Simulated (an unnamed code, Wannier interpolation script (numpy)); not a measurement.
# Turning the moments of 1T ReFI monolayer

The moments of 1T ReFI monolayer are set along different axes. Does the Hall vector follow them, and does its size change?

Program: the unnamed code. Level of theory: PBE, plane waves, spinors with spin–orbit coupling; Wannier interpolation. Results are calculated unless marked as measured.

Most raw output is cut from this account.

### Step 1. Starting point

The cell holds 3 atoms: 1 Re, 1 F and 1 I. Cell: a = 3.416 Å, b = 3.416 Å, c = 15.940 Å, α = 90.0°, β = 90.0°, γ = 120.0°. own sheet built from covalent radii, 13 A of vacuum; start for a relaxation. Vacuum lies along c.

 

### Step 2. Coarse relaxation

The built sheet is only a guess, so atoms and in-plane cell are relaxed first, cheaply: no spin–orbit coupling and a coarse mesh. The height of the cell is held.

File input.yaml:

```yaml
crystal:
  lattice:
    - [3.41628, 0.0, 0.0]
    - [-1.70814, 2.958585, 0.0]
    - [0.0, 0.0, 15.94]
  atoms:
    - { symbol: Re, position: [0.0, 0.0, 0.52408409], spin: 2.0 }
    - { symbol: F, position: [0.33333333, 0.66666667, 0.58019621] }
    - { symbol: I, position: [0.66666667, 0.33333333, 0.3957197] }
magnetization:
  spin_polarized: true
kpoints:
  mp_grid: { grid: [6, 6, 1] }
scf:
  occupations: { method: fermi_dirac, width: 0.05 }
  max_iter: 100
hamiltonian:
  xc: pbe
relax:
  adjacent_minimum: "off"
  f_tol: 0.05
  max_steps: 40
  cell: { fix: [c, alpha, beta] }
```

On the command line:

```console
dft run input.yaml --threads 4 --pin off --max-ram 10240MiB --backend cpu --events-out ev --progress --plain --runs-dir out
```

The job ended after 23 s (4 threads of Arm Neoverse V2, shared host; peak memory 0.47 GiB; 83 s of CPU time).

Step by step:

| step | energy less that of the first step (eV) | largest force component (eV/Å) | pressure (GPa) | volume (Å³) |
| --- | --- | --- | --- | --- |
| 1 | 0.0000 | 2.9720 | 0.35 | 161.11 |
| 2 | -0.4966 | 0.8587 | 1.78 | 155.25 |
| 3 | -0.5092 | 0.6131 | -1.74 | 159.05 |
| 4 | -0.5570 | 0.1164 | 0.05 | 156.93 |
| 5 | -0.5586 | 0.0899 | 0.09 | 157.50 |
| 6 | -0.5701 | 0.5269 | 0.09 | 159.53 |
| 7 | -0.6655 | 0.5508 | 0.82 | 166.40 |
| 8 | -0.6975 | 1.1070 | 1.11 | 178.04 |
| 9 | -0.7262 | 0.3084 | -0.46 | 180.75 |
| 10 | -0.7302 | 0.0037 | -0.06 | 179.99 |
| 11* | -0.7516 | 0.0070 | 0.13 | 179.99 |
| 12 | -0.7519 | 0.0328 | -0.01 | 181.93 |
| 13* | -0.7530 | 0.0326 | -0.01 | 181.93 |

Relaxation steps marked * repeat the geometry before them on a plane-wave basis chosen anew for their cell, so energy and pressure can jump there.

Forces are held to the 6 operations that the run works with; a distortion that breaks them can't arise in this run.

```csv
cell as run,before,after,change
a (Å),3.416,3.630,+6.3 %
b (Å),3.416,3.630,+6.3 %
```

The atoms that moved most (Å, along periodic axes as changes of fractional coordinates times the final cell, across vacuum about the mean position):

| atom | dx | dy | dz | length |
| --- | --- | --- | --- | --- |
| Re1 | 0.000 | 0.000 | -0.305 | 0.305 |
| I3 | 0.000 | 0.000 | 0.266 | 0.266 |
| F2 | 0.000 | 0.000 | 0.039 | 0.039 |

The relaxed structure:

```xyz
3
Lattice="3.6304 0.0000 0.0000 -1.8152 3.1440 0.0000 0.0000 0.0000 15.9400" Properties=species:S:1:pos:R:3
Re    0.0000    0.0000    8.0490
F     0.0000    2.0960    9.2869
I     1.8152    1.0480    6.5742
```

### Step 3. Relaxation

A finer mesh and a tighter force limit carry the relaxation on; a new start also renews the basis for the changed cell.

input.yaml, the sections that differ from step 2:

```yaml
crystal:
  lattice:
    - [3.6303506163, 0.0, 0.0]
    - [-1.8151753081, 3.1439758583, 0.0]
    - [0.0, 0.0, 15.94]
  atoms:
    - { symbol: Re, position: [0.0, 0.0, 0.5049553025], spin: 2.0 }
    - { symbol: F, position: [0.3333333333, 0.6666666667, 0.5826132916] }
    - { symbol: I, position: [0.6666666667, 0.3333333333, 0.412431406] }
kpoints:
  mp_grid: { grid: [8, 8, 1] }
relax:
  adjacent_minimum: "off"
  f_tol: 0.01
  max_steps: 60
  cell: { fix: [c, alpha, beta] }
# magnetization, scf, hamiltonian: as in step 2
```

The job ended after 19 s (4 threads; peak memory 0.49 GiB; 68 s of CPU time).

The steps of the relaxation:

```csv
step,energy less that of the first step (eV),largest force component (eV/Å),pressure (GPa),volume (Å³)
1,0.0000,0.2314,0.25,181.93
2,-0.0187,0.1010,0.23,188.93
3,-0.0178,0.2303,-0.24,189.77
4,-0.0197,0.0420,0.08,189.21
5,-0.0198,0.0006,-0.01,189.51
6*,-0.0248,0.0009,0.03,189.51
7,-0.0247,0.0009,0.00,190.02
8*,-0.0249,0.0008,0.00,190.02
```

Relaxation steps marked * repeat the geometry before them on a plane-wave basis chosen anew for their cell, so energy and pressure can jump there. Relaxation step 3 was tried and not accepted.

Forces are held to the 6 operations that the run works with; a distortion that breaks them can't arise in this run.

```
cell as run  before  after  change
      a (Å)   3.630  3.710  +2.2 %
      b (Å)   3.630  3.710  +2.2 %
```

The atoms that moved most (Å, along periodic axes as changes of fractional coordinates times the final cell, across vacuum about the mean position):

```csv
atom,dx,dy,dz,length
F2,0.000,0.000,-0.087,0.087
I3,0.000,0.000,0.065,0.065
Re1,0.000,0.000,0.022,0.022
```

The relaxed structure:

```xyz
3
Lattice="3.7102 0.0000 0.0000 -1.8551 3.2131 0.0000 0.0000 0.0000 15.9400" Properties=species:S:1:pos:R:3
Re    0.0000    0.0000    8.0712
F     0.0000    2.1421    9.1997
I     1.8551    1.0710    6.6391
```

The net moment goes from 0.00 to 1.00 μB between the two meshes, so the state isn't converged in the mesh.

The relaxations use PAW potentials, the runs below norm-conserving ones.

### Step 4. SCF on spinors, the unnamed code

Without spin–orbit coupling the anomalous Hall conductivity of a collinear magnet vanishes, so the run uses two-component states. It also sets the energy scale for the windows of the Wannier step. With the coupling on, the direction of the moments lowers the symmetry and decides which components may be finite. A path through the zone is solved too, as a test for the model.

Starting order: parallel moments, majority spin along (0.00, 0.00, 1.00).

File input.yaml:

```yaml
crystal:
  lattice:
    - [3.7101517794, 0.0, 0.0]
    - [-1.8550758897, 3.2130856928, 0.0]
    - [0.0, 0.0, 15.94]
  atoms:
    - { symbol: Re, position: [0.0, 0.0, 0.5063509366], spin: 2.0, spin_axis: [0.0, 0.0, 1.0] }
    - { symbol: F, position: [0.3333333333, 0.6666666667, 0.5771455655] }
    - { symbol: I, position: [0.6666666667, 0.3333333333, 0.416503498] }
kpoints:
  mp_grid: { grid: [7, 7, 1] }
  band_path:
    path:
      - [0.0, 0.0, 0.0]
      - [0.5, 0.0, 0.0]
      - [0.3333333333, 0.3333333333, 0.0]
      - [0.0, 0.0, 0.0]
    npoints: 15
scf:
  occupations: { method: fermi_dirac, width: 0.05 }
  n_extra_bands: 9
  max_iter: 120
hamiltonian:
  xc: pbe
  pseudopotentials: { kind: nc_fr }
magnetization:
  noncollinear: true
  spin_orbit: true
basis:
  ecutwfc: 910.0
output:
  write_bands: true
  eigenvalues: true
checkpoint:
  write: ck
```

Elapsed: 79 s, on 4 threads; peak memory 2 GiB; 5.1 min of CPU time.

This step gave:

| Item | Value |
| --- | --- |
| Fermi energy | 0.6545 eV |
| magnetization | 0.8368 μB |

The run ends ferromagnetic, in the typed pattern.

The cutoff lies under the one recommended for these potentials, to save time; total energies need not be converged at it.

### Step 5. Topological invariants

The run restarts from the converged density, follows the filled states over planes of the zone, and reads parities where the symmetry of the state allows it.

input.yaml, the sections that differ from step 4:

```yaml
kpoints:
  mp_grid: { grid: [7, 7, 1] }
checkpoint:
  read: ck
output:
  topological_invariants: true
# crystal, scf, hamiltonian, magnetization, basis: as in step 4
```

The job ended after 84 s (4 threads; peak memory 3.9 GiB).

Planes of the zone:

```csv
normal,place,result
b3,centre,Chern number 2
```

A finite Chern number means a quantised Hall conductance where the Fermi energy lies in the gap. But these bands overlap the next ones in energy by 0.42 eV, so the system conducts: the index belongs to the lowest 29 bands, and no quantised response follows.

### Step 6. Overlaps and projections

Hall sums need up to millions of k-points, far too many to solve directly. Wannier functions carry the Hamiltonian from a coarse mesh to any point. States in the frozen window are kept exactly on the mesh, and the wide outer window gives the s and p orbitals states to project on.

Trial orbitals: Re 6s, Re 5d, F 2s, F 2p, I 5s and I 5p (28 spinor functions). The windows are counted from the Fermi energy of the run before: outer to 10.0 eV above it, frozen to 1.9 eV.

Changes to input.yaml since step 5:

```diff
@@ -25,3 +25,14 @@
   read: ck
+  post_process_only: true
 output:
-  topological_invariants: true
+  wannier:
+    kmesh: [4, 4, 1]
+    projections:
+      - { species: Re, l: s, shell: 6 }
+      - { species: Re, l: d, shell: 5 }
+      - { species: F, l: s, shell: 2 }
+      - { species: F, l: p, shell: 2 }
+      - { species: I, l: s, shell: 5 }
+      - { species: I, l: p, shell: 5 }
+    seedname: w
+    disentanglement: { window: [-23.16, 10.65], frozen_window: [-23.16, 2.56] }
```

Wall time 53 s (4 threads); peak memory 1.6 GiB.

The run warns that some states missed the solver's threshold; the test on the path below shows whether that reached the model.

The run wrote the overlaps, projections and energies for the next step.

### Step 7. Interpolation on dense meshes

The Berry curvature peaks sharply where spin–orbit coupling splits states near the Fermi energy, so the sum is repeated on finer meshes, and a temperature smooths the occupation step.

A script picks the subspace from the projections, lowers the spread by a short descent, and takes spin and orbital operators from the orthonormalised projections. Pairs of states closer than 0.02 eV are damped in the spin and orbital sums (the key broadening serves the optics alone). Meshes are rounded to multiples of the Wannier mesh, and the results are averaged over the point group, which imposes its zeros and equalities. The tops of the windows are set anew from the energies on the Wannier mesh. The cell holds 15.9 Å along the normal, vacuum included. Logs give S/cm of that cell; tables and results give the sheet's conductance, and components with a current or field along the normal have no meaning. The axis is that of the majority spin, which the programs print as a positive magnetization.

File berry.in:

```
seed = w
model = projections
fermi_energy = 0.65447
temperature = 300
threads = 4
electrons = 21
moments = -0.000 0.000 0.592  0.000 -0.000 0.049  0.000 0.000 0.011
meshes = 52 52 1  108 108 1  164 164 1
reduce_mesh = true
outer_window = -23.16 10.27
frozen_window = -23.16 2.90
subspace_iterations = 15
spread_steps = 150
start = atomic
broadening = 0.1
plane = -0.5 -0.5 -0.0  1 0 0  0 1 0
plane_points = 61
node_window = 0.2
node_mesh = 14
tight_binding_limit = true
bands_file = bands.tsv
path = 0 0 0  0.5 0 0  0.33333333 0.33333333 0  0 0 0
check_window = 1.5
```

On the command line:

```console
python berry.py berry.in
```

The job ended after 9.2 s (4 threads; peak memory 0.12 GiB; 22 s of CPU time).

The model follows the run's bands within 1.5 eV of the Fermi energy to 17 meV r.m.s. and 89 meV at worst, inside the 50 and 400 meV that were set as limits.

On the meshes from coarse to fine the Hall conductance at 300 K reads -0.966, -0.947 and -0.957 e²/h. The last step changes it by about 1 %, so at the Fermi energy the sum has settled for this model.

On the meshes from coarse to fine the spin Hall component z:xy at 300 K reads -0.536, -0.524 and -0.524 (hbar/e) e²/h. The last step changes it by under 1 %, so at the Fermi energy the sum has settled for this model.

T = 300 K, mesh [164, 164, 1]. Table of anomalous Hall conductivity, xy by shift of the Fermi energy, zero at the neutral filling:

```
shift of the Fermi energy (eV)  anomalous Hall conductivity, xy (e²/h)
                         -1.50                                   0.115
                         -1.40                                   0.278
                         -1.30                                  -0.056
                         -1.20                                   -1.09
                         -1.10                                   -1.31
                         -1.00                                   -0.21
                         -0.90                                  -0.342
                         -0.80                                  -0.843
                         -0.65                                  -0.847
                         -0.55                                   -1.32
                         -0.45                                   -1.16
                         -0.35                                  -0.088
                         -0.25                                  -0.384
                         -0.15                                  -0.846
                         -0.05                                   -1.11
                          0.00                                  -0.957
                          0.05                                  -0.689
                          0.15                                  -0.091
                          0.25                                   0.037
                          0.35                                   0.075
                          0.45                                   0.092
                          0.55                                   0.027
                          0.65                                  -0.003
                          0.80                                  -0.002
                          0.90                                   0.026
                          1.00                                   0.092
                          1.10                                  -0.415
                          1.20                                  -0.182
                          1.30                                   0.082
                          1.40                                   0.561
                          1.50                                   0.444
```

T = 300 K, mesh [164, 164, 1]. Table of spin Hall conductivity, z:xy by shift of the Fermi energy, zero at the neutral filling:

| shift of the Fermi energy (eV) | spin Hall conductivity, z:xy ((hbar/e) e²/h) |
| --- | --- |
| -1.50 | -0.038 |
| -1.40 | -0.094 |
| -1.30 | 0.044 |
| -1.20 | 0.476 |
| -1.10 | 0.646 |
| -1.00 | -0.125 |
| -0.90 | -0.541 |
| -0.80 | -0.83 |
| -0.65 | -0.402 |
| -0.55 | -0.067 |
| -0.45 | -0.096 |
| -0.35 | -0.326 |
| -0.25 | -0.498 |
| -0.15 | -0.683 |
| -0.05 | -0.667 |
| 0.00 | -0.524 |
| 0.05 | -0.361 |
| 0.15 | -0.002 |
| 0.25 | 0.057 |
| 0.35 | 0.002 |
| 0.45 | -0.01 |
| 0.55 | -0.038 |
| 0.65 | -0.051 |
| 0.80 | -0.051 |
| 0.90 | -0.052 |
| 1.00 | -0.08 |
| 1.10 | 0.12 |
| 1.20 | 0.324 |
| 1.30 | 0.383 |
| 1.40 | 0.6 |
| 1.50 | 0.513 |

### Step 8. SCF on spinors, the unnamed code

The moments are set along another axis, and the chain is run anew.

Starting order: parallel moments, majority spin along (1.00, 0.00, 0.00).

input.yaml, the sections that differ from step 6:

```yaml
crystal:
  lattice:
    - [3.7101517794, 0.0, 0.0]
    - [-1.8550758897, 3.2130856928, 0.0]
    - [0.0, 0.0, 15.94]
  atoms:
    - { symbol: Re, position: [0.0, 0.0, 0.5063509366], spin: 2.0, spin_axis: [1.0, 0.0, 0.0] }
    - { symbol: F, position: [0.3333333333, 0.6666666667, 0.5771455655] }
    - { symbol: I, position: [0.6666666667, 0.3333333333, 0.416503498] }
kpoints:
  mp_grid: { grid: [7, 7, 1] }
  band_path:
    path:
      - [0.0, 0.0, 0.0]
      - [0.5, 0.0, 0.0]
      - [0.3333333333, 0.3333333333, 0.0]
      - [0.0, 0.0, 0.0]
    npoints: 15
output:
  write_bands: true
  eigenvalues: true
checkpoint:
  write: ck
# scf, hamiltonian, magnetization, basis: as in step 6
```

On the command line:

```console
dft run input.yaml --threads 4 --pin off --max-ram 10240MiB --backend cpu --events-out ev --progress --plain --runs-dir out
```

Elapsed: 2.1 min, on 4 threads; peak memory 2.3 GiB.

Read from the output:

```
Fermi energy  : 0.6696 eV
magnetization : 0.8372 μB
```

The run ends ferromagnetic, in the typed pattern.

### Step 9. Overlaps and projections

The Wannier step is made anew for this run.

Trial orbitals: Re 6s, Re 5d, F 2s, F 2p, I 5s and I 5p (28 spinor functions). The windows are counted from the Fermi energy of the run before: outer to 10.0 eV above it, frozen to 1.8 eV.

input.yaml, the sections that differ from step 8:

```yaml
kpoints:
  mp_grid: { grid: [7, 7, 1] }
checkpoint:
  read: ck
  post_process_only: true
output:
  wannier:
    kmesh: [4, 4, 1]
    projections:
      - { species: Re, l: s, shell: 6 }
      - { species: Re, l: d, shell: 5 }
      - { species: F, l: s, shell: 2 }
      - { species: F, l: p, shell: 2 }
      - { species: I, l: s, shell: 5 }
      - { species: I, l: p, shell: 5 }
    seedname: w
    disentanglement:
      window: [-23.16, 10.67]
      frozen_window: [-23.16, 2.48]
      conv_tol: 1.0e-07
      mix: 0.5
    minimise: true
    conv_tol: 1.0e-05
    max_iter: 1500
    write_tb: true
    ahc: { kmesh: [16, 16, 1], sigma_tolerance_s_per_cm: 25.0 }
# crystal, scf, hamiltonian, magnetization, basis: as in step 8
```

Run time: 1.8 min. Hardware: 4 threads; peak memory 1.7 GiB.

Read from the output:

- gauge-invariant spread: 31.29 Å²
- total spread: 36.98 Å²
- line searches of the spread: 44
- subspace iterations: 71
- mean miss of frozen states between mesh points: 0.007902 eV

The run warns that some states missed the solver's threshold; the test on the path below shows whether that reached the model.

### Step 10. Sums over the zone

The script again builds its own model from the overlaps and sums it.

File berry.in:

```
seed = w
model = projections
fermi_energy = 0.66958
temperature = 300
threads = 4
electrons = 21
moments = 0.594 -0.000 0.000  0.048 -0.000 0.000  0.011 0.000 0.000
meshes = 52 52 1  108 108 1  164 164 1
reduce_mesh = true
outer_window = -23.16 10.28
frozen_window = -23.16 2.86
subspace_iterations = 15
spread_steps = 150
start = atomic
broadening = 0.05
plane = -0.5 -0.5 -0.0  1 0 0  0 1 0
plane_points = 61
node_window = 0.2
node_mesh = 14
tight_binding_limit = true
bands_file = bands.tsv
path = 0 0 0  0.5 0 0  0.33333333 0.33333333 0  0 0 0
check_window = 1.5
```

On the command line:

```console
python berry.py berry.in
```

The job ended after 15 s (4 threads; peak memory 0.12 GiB).

The model follows the run's bands within 1.5 eV of the Fermi energy to 23 meV r.m.s. and 182 meV at worst, inside the 50 and 400 meV that were set as limits.

The magnetic point group allows no Hall current in the plane, so the Hall and Nernst sums vanish at every filling.

### Step 11. Side by side

```
                          run  Hall conductance, xy (e²/h)  Nernst conductance, xy (nA/K)  miss along the path near the Fermi energy, r.m.s. (eV)  core-minutes
spin along (0.00, 0.00, 1.00)                       -0.957                          -1.22                                                  0.0170           9.4
spin along (1.00, 0.00, 0.00)                            0                              0                                                  0.0226            17
```

### Step 12. Outcome

```yaml
hall_conductance_xy_spin_along_0p00_0p00_1p00: -0.957 e²/h, in doubt
hall_conductance_xy_spin_along_1p00_0p00_0p00: 0 e²/h
```

What this shows: The sheet's Hall conductance is -0.957 e²/h with the spin along the normal and 0 e²/h with it in the plane, where the symmetry of this direction forbids it at every filling. In doubt for spin along (0.00, 0.00, 1.00): the Hall value (on a common mesh another Wannier model of this state gives -0.694 against -0.947 for one component). Some of the Wannier steps also ran the program's own minimisation, which adds to their cost and isn't used in the sums. The free energy is lowest for spin along (1.00, 0.00, 0.00), by 12 meV a cell; on these meshes that difference is a rough guide at best. Only the intrinsic part is computed; wherever there are carriers, scattering adds side-jump and skew parts of either sign. The typed magnetic state was kept; it was not shown to be the lowest, and a real sample may order otherwise. Without a Hubbard U, semilocal functionals describe the d shells of such compounds poorly.

[Logs and program files are shortened in this print: banners, set-up blocks, solver, clock and traceback lines can be left out without a mark of their own.]

[Logs are printed without paths, hosts, clocks, repeated set-up lines and the standing remarks that a program may print on its own settings, such as how far it seeks lower states.]

[Hosts, paths, dates, database ids (printed as entryN), source tags and the programs' standing remarks are cut or masked in the printed files.]

[Where a cell is said to come from a database of computed structures, the database is the Materials Project.]

[Lattice constants of own cells that a recipe calls measured were typed without a cited source.]
